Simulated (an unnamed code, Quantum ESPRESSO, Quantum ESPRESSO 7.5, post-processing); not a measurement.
## Zr2CF2 MXene, 1 layer in a field-effect set-up

Aim: where the induced charge goes and how the bands change when Zr2CF2 MXene, 1 layer is doped by a gate.

Main program and level: Quantum ESPRESSO 7.5; plane-wave DFT, LDA, GBRV ultrasoft pseudopotentials (geometry by the unnamed code with PAW datasets; geometry under PBE).

This is a report of a sequence of runs, with most program output left out.

**1. The starting structure**

The cell holds 5 atoms: 2 F, 2 Zr and 1 C. Cell: a = 3.289 Å, b = 3.289 Å, c = 26.591 Å, α = 90.0°, β = 90.0°, γ = 120.0°. It derives from Zr2CF2. Vacuum lies along c.

**2. Relaxation with the unnamed code**

A relaxation in the unnamed code fixes the structure of this slab for the runs on it.

input.yaml

```yaml
crystal:
  lattice:
    - [3.289, 0.0, 0.0]
    - [-1.6445, 2.848357553, 0.0]
    - [0.0, 0.0, 26.5906824036]
  atoms:
    - { symbol: F, position: [0.3333333333, 0.6666666667, 0.4136787403] }
    - { symbol: Zr, position: [0.6666666667, 0.3333333333, 0.4511952437] }
    - { symbol: C, position: [0.0, 0.0, 0.5] }
    - { symbol: Zr, position: [0.3333333333, 0.6666666667, 0.5488047563] }
    - { symbol: F, position: [0.6666666667, 0.3333333333, 0.5863212597] }
kpoints:
  mp_grid: { grid: [12, 12, 1] }
hamiltonian:
  xc: pbe
scf:
  occupations: { method: fermi_dirac, width: 0.05 }
  convergence: { dr2_threshold: 1.0e-08 }
efield:
  axis: 3
  dipole_correction: true
  ramp_position: 0.97
  ramp_width: 0.04
relax:
  f_tol: 0.01
  cell: { fix: [c, alpha, beta] }
output:
  write_potential: true
  write_density: true
  volumetric_format: npy
```

Launch:

```
dft run input.yaml --threads 4 --pin off --max-ram 8192MiB --backend cpu --events-out ev --progress --plain --runs-dir out
```

It took 21 s on 4 threads of Arm Neoverse V2, shared host; peak memory 0.56 GiB; 78 s of CPU time.

Step by step:

```
step  energy less that of the first step (eV)  largest force component (eV/Å)  pressure (GPa)  volume (Å³)
   1                                   0.0000                          4.1347            3.64       249.11
   2                                  -1.0760                          1.5687            1.92       250.01
   3                                  -1.0983                          0.3847           -0.20       242.02
   4                                  -1.1872                          0.2806            0.03       249.73
   5                                  -1.1893                          0.0631           -0.07       251.93
   6                                  -1.1901                          0.0008           -0.01       251.31
  7*                                  -1.1917                          0.0011            0.01       251.31
```

Relaxation steps marked * repeat the geometry before them on a plane-wave basis chosen anew for their cell, so energy and pressure can jump there.

```
cell as run  before  after  change
      a (Å)   3.289  3.303  +0.4 %
      b (Å)   3.289  3.303  +0.4 %
```

The atoms that moved most (Å, along periodic axes as changes of fractional coordinates times the final cell, across vacuum about the mean position):

```
atom     dx     dy      dz  length
  F5  0.000  0.000   0.267   0.267
  F1  0.000  0.000  -0.267   0.267
 Zr4  0.000  0.000  -0.067   0.067
 Zr2  0.000  0.000   0.067   0.067
```

Final coordinates:

```xyz
5
Lattice="3.3035 0.0000 0.0000 -1.6517 2.8609 0.0000 0.0000 0.0000 26.5907" Properties=species:S:1:pos:R:3
F     0.0000    1.9073   10.7325
Zr    1.6517    0.9536   12.0643
C     0.0000    0.0000   13.2953
Zr    0.0000    1.9073   14.5264
F     1.6517    0.9536   15.8581
```

Numbers from this step:

- free energy: -10241.0825 eV
- energy at zero smearing: -10241.0766 eV
- smearing term TS: 0.01179 eV
- Fermi energy: 0.5396 eV
- symmetry operations: 6
- work function of the upper face: 3.982 eV
- work function of the lower face: 3.982 eV
- dipole along the normal: 1.23e-7 e·Å

**3. Ground state: neutral sheet, no gate**

The neutral sheet is the reference for densities and bands.

Level of this step: plane-wave DFT, LDA, GBRV ultrasoft pseudopotentials (Quantum ESPRESSO 7.5).

g0.in

```
&control
  prefix = 'g0'
  outdir = './out'
  pseudo_dir = './pseudo'
  calculation = 'scf'
  tprnfor = .true.
  tefield = .true.
  dipfield = .true.
/
&system
  ibrav = 0
  nat = 5
  ntyp = 3
  ecutwfc = 40
  ecutrho = 200
  occupations = 'smearing'
  smearing = 'fd'
  degauss = 0.004
  edir = 3
  emaxpos = 0.206122
  eopreg = 0.01
  eamp = 0.0
  nbnd = 27
/
&electrons
  conv_thr = 1e-07
  mixing_beta = 0.4
  electron_maxstep = 120
  mixing_mode = 'local-TF'
/
ATOMIC_SPECIES
  F   18.9984  f_lda_v1.4.uspp.F.UPF
  Zr  91.2240  zr_lda_v1.uspp.F.UPF
  C   12.0110  c_lda_v1.2.uspp.F.UPF
CELL_PARAMETERS angstrom
  3.30349860062807 0.00000000000000 0.00000000000000
  -1.65174930031404 2.86091370951025 0.00000000000000
  0.00000000000000 0.00000000000000 26.59068240360000
ATOMIC_POSITIONS crystal
  F   0.333333333333 0.666666666667 0.403620283929
  Zr  0.666666666667 0.333333333333 0.453705234510
  C   0.000000000000 -0.000000000000 0.500000000222
  Zr  0.333333333333 0.666666666667 0.546294765250
  F   0.666666666667 0.333333333333 0.596379716089
K_POINTS automatic
  12 12 1 0 0 0
```

Launch:

```
OMP_NUM_THREADS=1 mpirun -n 4 pw.x -nk 4 -in g0.in > g0.out
```

This step gave:

- free energy: -4187.2584 eV
- energy at zero smearing: -4187.2516 eV
- Fermi energy: 0.1767 eV
- dipole along the normal: -6.25e-5 e·Å
- valence top, on the run's zero: 0.5848 eV
- conduction bottom, on the run's zero: 0.05601 eV

By band count these two levels touch or overlap: there is no gap, and they are no band edges.

The run needed 26 iterations to bring the estimated error under 1e-07 Ry.

**4. Density by pp.x**

plot_num = 0 writes the valence density.

g0.rho.in

```
&inputpp
  prefix = 'g0'
  outdir = './out'
  filplot = 'g0.rho.dat'
  plot_num = 0
/
```

Launch:

```
OMP_NUM_THREADS=1 mpirun -n 4 pp.x -in g0.rho.in > g0.rho.out
```

This step gave:

- electrons by integration: 42.00 e

The valence density, planar mean oscillates, so the rows of the table below give means over windows of 1.55 Å about each position, cut where the curve ends. Its maxima inside the range that stand out by 2 % of the span (Å: e/Å³): 10.7: 0.977, 11.9: 0.868, 12.3: 0.905, 14.3: 0.905, 14.7: 0.868, 15.8: 0.977. Its minima: 11.3: 0.472, 12.1: 0.845, 13.3: 0.521, 14.5: 0.845, 15.3: 0.472.

Mean over planes. Valence density, planar mean against z; means over each step:

```
z (Å)  valence density, planar mean (e/Å³)
 6.98                               3.2e-6
 8.53                              0.00101
10.08                                0.333
11.63                                0.741
13.18                                0.593
14.73                                0.745
16.28                                0.451
17.83                              0.00263
19.38                               7.6e-6
```

Valence density in the ca plane at fractional y = 0.333, with atoms of Zr and F within 0.2 Å of it. It is the smooth field of the valence electrons, not physical close to the nuclei.

Ten steps, logarithmic in the rise over the least value, from '0' (0 e/Å³) to '9' (11 e/Å³), each cell a mean:
```
00000000000000001134554322222344210000000000
00000000000000000147776322112578520000000000
00000000000000000257067321113699731000000000
00000000000000000257676322113689631000000000
00000000000000001136764322222355410000000000
00000000000000011223333333332222100000000000
00000000000000012222223333343211000000000000
00000000000000012221223333443210000000000000
00000000000000011222223333333211100000000000
```
Columns run along c (16.0 Å, from fractional 0.18 to 0.78 of the cell), rows up along a (3.3 Å). Atoms in or near the plane, at fractional coordinates: Zr at (0.45, 0.67), F at (0.60, 0.67).

**5. Potential by pp.x**

The neutral sheet's potential is written as the reference.

g0.pot.in

```
&inputpp
  prefix = 'g0'
  outdir = './out'
  filplot = 'g0.pot.dat'
  plot_num = 11
/
```

Launch:

```
OMP_NUM_THREADS=1 mpirun -n 4 pp.x -in g0.pot.in > g0.pot.out
```

**6. Band structure: neutral sheet, no gate**

The density is frozen and the levels are solved along a path.

g0.bands.in, as its differences from the input of step 3:

```diff
@@ -1,7 +1,6 @@
 &control
-  prefix = 'g0'
+  prefix = 'g0.bands'
   outdir = './out'
   pseudo_dir = './pseudo'
-  calculation = 'scf'
-  tprnfor = .true.
+  calculation = 'bands'
   tefield = .true.
@@ -44,3 +43,7 @@
   F   0.666666666667 0.333333333333 0.596379716089
-K_POINTS automatic
-  12 12 1 0 0 0
+K_POINTS crystal_b
+4
+  0.0000000000 0.0000000000 0.0000000000 14
+  0.5000000000 0.0000000000 0.0000000000 14
+  0.3333333333 0.3333333333 0.0000000000 14
+  0.0000000000 0.0000000000 0.0000000000 1
```

Launch:

```
cp -r out/g0.save out/g0.bands.save
cp out/g0.xml out/g0.bands.xml
OMP_NUM_THREADS=1 mpirun -n 4 pw.x -nk 4 -in g0.bands.in > g0.bands.out
```

Read from the output:

```
valence top, on the run's zero       : 0.5880 eV
conduction bottom, on the run's zero : 0.04404 eV
```

Band numbers count within the set of bands kept for display. The electronic bands at the labelled points (eV, zero at the Fermi level; # counts the bands kept):

```
  point     #7     #8     #9    #10    #11   #12   #13   #14
      Γ  -4.21  -3.02  -3.02   0.17   0.17  0.46  1.77  2.21
halfway  -3.96  -3.74  -3.06  -1.20   1.10  1.37  2.06  2.16
      M  -4.28  -3.28  -2.98  -2.11   2.19  3.06  3.18  3.25
halfway  -4.21  -3.61  -3.29  -1.02   1.76  2.31  2.60  3.12
      K  -4.03  -4.03  -3.30   0.41   1.20  1.20  2.59  3.05
halfway  -3.94  -3.69  -3.40  -0.48  -0.12  2.16  2.44  2.56
      Γ  -4.21  -3.02  -3.02   0.17   0.17  0.46  1.77  2.21
```

By band count these two levels touch or overlap: there is no gap, and they are no band edges.

**7. SCF with pw.x: charge -0.0187 e against a gate**

gate = .true. adds a charged plate at zgate that balances tot_charge; a barrier (block_1 to block_2, block_height) keeps the electrons off it, and dipfield leaves the far side free of field. Negative tot_charge adds electrons. The total energies that the log prints beside a gate are not used here.

g1.in, as its differences from the input of step 3:

```diff
@@ -1,3 +1,3 @@
 &control
-  prefix = 'g0'
+  prefix = 'g1'
   outdir = './out'
@@ -8,2 +8,3 @@
   dipfield = .true.
+  gate = .true.
 /
@@ -22,2 +23,8 @@
   eamp = 0.0
+  zgate = 0.218122
+  block = .true.
+  block_1 = 0.142907
+  block_2 = 0.293336
+  block_height = 2.0
+  tot_charge = -0.0187
   nbnd = 27
@@ -29,2 +36,3 @@
   mixing_mode = 'local-TF'
+  startingpot = 'file'
 /
```

Launch:

```
cp -r out/g0.save out/g1.save
OMP_NUM_THREADS=1 mpirun -n 4 pw.x -nk 4 -in g1.in > g1.out
```

Read from the output:

| Item | Value |
| --- | --- |
| Fermi energy | 0.3589 eV |

The run needed 15 iterations to bring the estimated error under 1e-07 Ry.

**8. Density by pp.x**

g1.rho.in

```
&inputpp
  prefix = 'g1'
  outdir = './out'
  filplot = 'g1.rho.dat'
  plot_num = 0
/
```

Launch:

```
OMP_NUM_THREADS=1 mpirun -n 4 pp.x -in g1.rho.in > g1.rho.out
```

Read from the output:

| Quantity | Value |
| --- | --- |
| electrons by integration | 42.02 e |

The density integrates to 42.019 electrons, as the 42.02 of the input ask.

**9. Potential by pp.x**

The potential should show the barrier, the kink at the plate, the step of the dipole correction and a flat far side.

g1.pot.in

```
&inputpp
  prefix = 'g1'
  outdir = './out'
  filplot = 'g1.pot.dat'
  plot_num = 11
/
```

Launch:

```
OMP_NUM_THREADS=1 mpirun -n 4 pp.x -in g1.pot.in > g1.pot.out
```

Electrostatic potential energy of an electron, with the sawtooth; zero at the Fermi level. Potential energy, planar mean against z:

```
z (Å)  potential energy, planar mean (eV)
    0                                4.37
    1                                4.37
    2                                4.37
    3                                4.37
    4                                24.5
    5                                31.6
    6                                29.9
    7                                30.3
    8                                3.42
    9                                3.76
   10                                2.93
   11                               -6.55
   12                               -25.4
   13                               -7.99
   14                               -13.1
   15                               -14.9
   16                               -4.92
   17                                4.14
   18                                4.37
   19                                4.37
   20                                4.37
   21                                4.37
   22                                4.37
   23                                4.37
   24                                4.37
   25                                4.37
   26                                4.37
```

**10. Induced charge**

The planar mean oscillates, so the rows of the table below give means over windows of 1 Å about each position, cut where the curve ends. Its maxima inside the range that stand out by 2 % of the span (Å: e/Å³): 10.2: 0.00111, 10.9: 8.2e-4, 12.0: 5.4e-4, 14.7: 3.0e-5. Its minima: 10.6: 4.7e-4, 11.3: 2.9e-4, 13.8: -7.1e-5.

Table of planar mean by z; means over each step:

```
z (Å)  planar mean (e/Å³)
    6             -6.8e-8
    7             -1.6e-6
    8              3.2e-6
    9              1.7e-4
   10              8.4e-4
   11              5.1e-4
   12              3.9e-4
   13              9.0e-5
   14             -3.9e-5
   15              1.4e-5
   16             -7.6e-6
   17              2.4e-6
   18              2.2e-7
   19             -1.9e-9
```

Running integral, electrons below z against z:

```
z (Å)  running integral, electrons below z (e/Å²)
    6                                     -1.7e-8
    7                                     -4.2e-7
    8                                     -3.6e-6
    9                                      4.4e-5
   10                                      6.0e-4
   11                                     0.00137
   12                                     0.00178
   13                                     0.00199
   14                                     0.00198
   15                                     0.00198
   16                                     0.00198
   17                                     0.00198
   18                                     0.00198
   19                                     0.00198
   20                                     0.00198
   21                                     0.00198
   22                                     0.00198
   23                                     0.00198
   24                                     0.00198
   25                                     0.00198
   26                                     0.00198
```

**11. Self-consistent run: charge -0.0562 e against a gate**

g2.in, as its differences from the input of step 7:

```diff
@@ -1,3 +1,3 @@
 &control
-  prefix = 'g1'
+  prefix = 'g2'
   outdir = './out'
@@ -28,3 +28,3 @@
   block_height = 2.0
-  tot_charge = -0.0187
+  tot_charge = -0.0562
   nbnd = 27
```

Launch:

```
cp -r out/g1.save out/g2.save
OMP_NUM_THREADS=1 mpirun -n 4 pw.x -nk 4 -in g2.in > g2.out
```

Read from the output:

* Fermi energy: 0.7128 eV

**12. Density by pp.x**

g2.rho.in

```
&inputpp
  prefix = 'g2'
  outdir = './out'
  filplot = 'g2.rho.dat'
  plot_num = 0
/
```

Launch:

```
OMP_NUM_THREADS=1 mpirun -n 4 pp.x -in g2.rho.in > g2.rho.out
```

Numbers from this step:

* electrons by integration: 42.06 e

**13. Electrostatic potential**

The vacuum level is read from the electrostatic potential (plot_num = 11), averaged over planes.

g2.pot.in

```
&inputpp
  prefix = 'g2'
  outdir = './out'
  filplot = 'g2.pot.dat'
  plot_num = 11
/
```

Launch:

```
OMP_NUM_THREADS=1 mpirun -n 4 pp.x -in g2.pot.in > g2.pot.out
```

**14. Band structure: charge -0.0562 e against a gate**

g2.bands.in, as its differences from the input of step 6:

```diff
@@ -1,3 +1,3 @@
 &control
-  prefix = 'g0.bands'
+  prefix = 'g2.bands'
   outdir = './out'
@@ -7,2 +7,3 @@
   dipfield = .true.
+  gate = .true.
 /
@@ -21,2 +22,8 @@
   eamp = 0.0
+  zgate = 0.218122
+  block = .true.
+  block_1 = 0.142907
+  block_2 = 0.293336
+  block_height = 2.0
+  tot_charge = -0.0562
   nbnd = 27
```

Launch:

```
cp -r out/g2.save out/g2.bands.save
cp out/g2.xml out/g2.bands.xml
OMP_NUM_THREADS=1 mpirun -n 4 pw.x -nk 4 -in g2.bands.in > g2.bands.out
```

Numbers from this step:

- valence top, on the run's zero: 1.061 eV
- conduction bottom, on the run's zero: 0.5264 eV

Band numbers count within the set of bands kept for display. The electronic bands at the labelled points (eV, zero at the Fermi level; # counts the bands kept):

```
  point     #7     #8     #9    #10    #11   #12   #13   #14
      Γ  -4.30  -3.06  -3.06   0.13   0.13  0.40  1.37  2.01
halfway  -4.01  -3.78  -3.09  -1.25   1.04  1.33  1.86  2.09
      M  -4.33  -3.31  -3.01  -2.16   2.10  2.95  3.15  3.19
halfway  -4.25  -3.63  -3.32  -1.07   1.70  2.22  2.55  3.05
      K  -4.05  -4.05  -3.33   0.35   1.16  1.16  2.52  2.95
halfway  -3.98  -3.74  -3.42  -0.52  -0.17  2.08  2.27  2.50
      Γ  -4.30  -3.06  -3.06   0.13   0.13  0.40  1.37  2.01
```

By band count these two levels touch or overlap: there is no gap, and they are no band edges.

**15. Induced charge**

The planar mean oscillates, so the rows of the table below give means over windows of 1 Å about each position, cut where the curve ends. Its maxima inside the range that stand out by 2 % of the span (Å: e/Å³): 10.1: 0.00328, 10.9: 0.00245, 12.0: 0.00162, 14.6: 7.9e-5. Its minima: 10.5: 0.00129, 11.3: 8.3e-4, 13.8: -2.2e-4.

The planar mean by z; means over each step:

```
z (Å)  planar mean (e/Å³)
    6             -6.7e-8
    7             -1.2e-6
    8              3.2e-5
    9              5.7e-4
   10             0.00251
   11             0.00150
   12             0.00118
   13              2.7e-4
   14             -1.2e-4
   15              3.2e-5
   16             -1.4e-5
   17              3.7e-6
   18              4.4e-7
   19              7.8e-9
```

The running integral, electrons below z by z:

```
z (Å)  running integral, electrons below z (e/Å²)
    7                                     -3.9e-7
    8                                      1.9e-6
    9                                      1.8e-4
   10                                     0.00191
   11                                     0.00415
   12                                     0.00535
   13                                     0.00598
   14                                     0.00595
   15                                     0.00596
   16                                     0.00595
   17                                     0.00594
   18                                     0.00595
   19                                     0.00595
   20                                     0.00595
   21                                     0.00595
   22                                     0.00595
   23                                     0.00595
   24                                     0.00595
   25                                     0.00595
   26                                     0.00595
```

**16. Ground state: charge -0.1124 e against a gate**

g3.in, as its differences from the input of step 11:

```diff
@@ -1,3 +1,3 @@
 &control
-  prefix = 'g2'
+  prefix = 'g3'
   outdir = './out'
@@ -28,3 +28,3 @@
   block_height = 2.0
-  tot_charge = -0.0562
+  tot_charge = -0.1124
   nbnd = 27
```

Launch:

```
cp -r out/g2.save out/g3.save
OMP_NUM_THREADS=1 mpirun -n 4 pw.x -nk 4 -in g3.in > g3.out
```

This step gave:

- Fermi energy: 1.234 eV

**17. Density by pp.x**

g3.rho.in

```
&inputpp
  prefix = 'g3'
  outdir = './out'
  filplot = 'g3.rho.dat'
  plot_num = 0
/
```

Launch:

```
OMP_NUM_THREADS=1 mpirun -n 4 pp.x -in g3.rho.in > g3.rho.out
```

Read from the output:

```
electrons by integration : 42.11 e
```

(Continued in part 2 of 2.)

[Logs are printed without paths, hosts, clocks, repeated set-up lines and the standing remarks that a program may print on its own settings, such as how far it seeks lower states.]

[Hosts, paths, dates, database ids (printed as entryN), source tags and the programs' standing remarks are cut or masked in the printed files.]

[Maps of the electrostatic potential energy from the unnamed code leave out the sawtooth potential of an applied field or a dipole correction, so their vacuum need not be flat; planar profiles and work functions include it.]
